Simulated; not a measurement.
# HfS2 monolayer (1T): modes against uniaxial strain along the armchair direction, normal to a, with the width clamped, part 2 of 2

Aim: how do the optical modes of HfS2 monolayer (1T) shift and split under this strain?

DFT PBE, scalar-relativistic, plane waves, PAW; PAW set soft_1.

So far, highest optical mode at the zone centre (no LO-TO term) (cm⁻¹): step 4 (modes at rest) 314; step 6 (strain 5 %) 301.

## Step 7: A member of the series: uniaxial strain of -3 % along the armchair direction, normal to a, with the width clamped (continued)

Step by step:

```csv
step,energy less that of the first step (eV),largest force component (eV/Å)
1,0.0000,0.1024
2,-0.0001,0.1071
3,-0.0011,0.0057
4,-0.0011,0.0001
```

Forces are held to the 4 operations that the run works with; a distortion that breaks them can't arise in this run.

Final coordinates:

```cif
data_structure
_symmetry_space_group_name_H-M 'P 1'
_symmetry_Int_Tables_number 1
_cell_length_a 3.6519
_cell_length_b 3.5701
_cell_length_c 29.5040
_cell_angle_alpha 90.000
_cell_angle_beta 90.000
_cell_angle_gamma 120.761
_cell_volume 330.54
loop_
_atom_site_label
_atom_site_type_symbol
_atom_site_fract_x
_atom_site_fract_y
_atom_site_fract_z
_atom_site_occupancy
Hf1 Hf 0.00000 0.00000 0.33894 1
S2 S 0.33578 0.67156 0.38879 1
S3 S 0.66422 0.32844 0.28908 1
```

Numbers from this step:

| Item | Value |
| --- | --- |
| gap on the k-mesh | 1.038 eV |
| area per atom | 3.734 Å² |

The largest force component left is 0.058 meV/Å.

## Step 8: Zone-centre modes of the member: uniaxial strain of -3 % along the armchair direction, normal to a, with the width clamped

The zone-centre modes follow for uniaxial strain of -3 % along the armchair direction, normal to a, with the width clamped.

input.yaml reads:

```yaml
crystal:
  lattice:
    - [3.6519282786, 0.0, 0.0]
    - [-1.8259641393, 3.0677827823, 0.0]
    - [0.0, 0.0, 29.504]
  atoms:
    - { symbol: Hf, position: [0.0, 0.0, 0.3389370933] }
    - { symbol: S, position: [0.3357817364, 0.6715634729, 0.3887931309] }
    - { symbol: S, position: [0.6642182636, 0.3284365271, 0.2890810557] }
  periodic: [true, true, false]
kpoints:
  mp_grid: { grid: [9, 9, 1] }
hamiltonian:
  xc: pbe
  pseudopotentials: { kind: paw, paw: { folder: soft_1 } }
scf:
  occupations: { method: fixed }
output:
  eigenvalues: true
phonons:
  method: dfpt
```

Run with:

```bash
$ dft run input.yaml --threads 4 --pin off --max-ram 16384MiB --backend cpu --events-out ev --progress --plain --runs-dir out
```

Wall time 54 s (4 threads of Arm Neoverse V2, shared host); peak memory 1.2 GiB; 3.3 min of CPU time.

Numbers from this step:

- sum-rule residual before enforcement: 1.13e-4 eV/Å²
- highest optical mode at the zone centre (no LO-TO term): 323.6 cm⁻¹
- lowest optical zone-centre mode: 140.3 cm⁻¹

Without the LO-TO term. Patterns of degenerate modes are one choice out of their space. Modes at Γ, with each element's share of the kinetic energy:

```
mode  frequency (cm⁻¹)  symmetry  Hf %  S %
   1               0.0  acoustic    74   26
   2               0.0  acoustic    74   26
   3               0.0  acoustic    74   26
   4             140.3        Au    26   74
   5             145.4        Bu    26   74
   6             248.8        Bg     0  100
   7             252.1        Ag     0  100
   8             322.6        Ag     0  100
   9             323.6        Bu    26   74
```

The lowest optical mode is real, 140 cm⁻¹, and the highest lies at 323.6 cm⁻¹.

Between step 4 and this run (strain -3 %) the value for the highest optical mode at the zone centre (no LO-TO term) moves from 314 cm⁻¹ to 324 cm⁻¹ (+3 %).

## Step 9: All members side by side

The members are set side by side, also those not shown above.

Energies are extrapolated to zero smearing, and E0 is that at rest; the cell is clamped and the atoms are relaxed. State of the crystal along the series:

```
strain (%)  E - E0 (meV/atom)  gap on mesh (eV)
        -3              9.006             1.038
        -2              3.945             1.138
        -1             0.9701             1.234
         0                  0             1.326
         1             0.9456             1.351
         2              3.724             1.375
         3              8.255             1.398
         4              14.45              1.42
         5              22.24             1.441
```

Optical modes are counted from below at rest and tracked from member to member by their patterns, and modes that stay within 0.3 cm⁻¹ of each other stand once; labels, where given, are those at rest, then, where named, those of the strained cell; the cell is clamped and the atoms are relaxed. Optical modes along the series:

```csv
strain (%),optical mode 1 Eu to Bu single part (cm⁻¹),optical mode 2 Eu to Au single part (cm⁻¹),optical mode 3 Eg to Ag single part (cm⁻¹),optical mode 4 Eg to Bg single part (cm⁻¹),optical mode 5 A2u to Bu (cm⁻¹),optical mode 6 A1g to Ag (cm⁻¹)
-3,145.4,140.3,252.1,248.8,323.6,322.6
-2,144.9,141,251.7,249.2,320.1,319.8
-1,143.4,141.3,250.9,249.6,316.6,316.9
0,141.4,141.4,250,250,313.2,314.2
1,138.4,141.2,248.8,250.4,309.8,311.4
2,134.8,140.8,247.5,250.8,306.5,308.7
3,130.5,140.3,245.9,251.2,303.2,306.1
4,125.4,139.6,244.1,251.6,300.1,303.6
5,119.5,138.8,242,252.1,297.1,301.1
```

Value and slope at zero strain of a cubic (a lower polynomial where under five rows exist) through the rows within 2 % of rest. Slopes at rest:

```
                               mode  frequency (cm⁻¹)  shift per percent of strain (cm⁻¹)
optical mode 1 Eu to Bu single part             141.3                               -2.49
optical mode 2 Eu to Au single part             141.4                               -0.09
optical mode 3 Eg to Ag single part               250                               -1.03
optical mode 4 Eg to Bg single part               250                                0.39
           optical mode 5 A2u to Bu             313.2                               -3.41
           optical mode 6 A1g to Ag             314.2                               -2.77
```

## Step 10: Results

```json
{
  "members": "9",
  "highest optical mode at the zone centre (no LO-TO term), at rest": "314.2 cm⁻¹",
  "optical mode 3 Eg to Ag single part, shift per percent": "-1.03 cm⁻¹",
  "optical mode 4 Eg to Bg single part, shift per percent": "0.39 cm⁻¹",
  "optical mode 5 A2u to Bu, shift per percent": "-3.41 cm⁻¹",
  "optical mode 6 A1g to Ag, shift per percent": "-2.77 cm⁻¹"
}
```

In words: The strain lowers the symmetry: the level at 250.0 cm⁻¹ splits, into 242.0 and 252.1 cm⁻¹ at +5 %. Within 2 % of rest optical mode 1 Eu to Bu single part and optical mode 2 Eu to Au single part bend away from a straight line, so a single slope holds only near rest. The fastest shift in the table of slopes is -3.4 cm⁻¹ for each percent (optical mode 5 A2u to Bu). The width is clamped, so the contraction across the strain that a free sheet shows is left out. These are harmonic frequencies at zero temperature: anharmonic shifts, linewidths and thermal expansion are left out. Spin-orbit coupling is left out, which can matter for the heavy elements here. The starting cell was built on a prototype and not taken from a measurement. Only the zone centre was solved, so an instability at another wavevector cannot show here. In a sheet the LO-TO splitting vanishes at the zone centre, so no such term is missing here.

[Logs are printed without paths, hosts, clocks, repeated set-up lines and the standing remarks that a program may print on its own settings, such as how far it seeks lower states.]

[Hosts, paths, dates, database ids (printed as entryN), source tags and the programs' standing remarks are cut or masked in the printed files.]
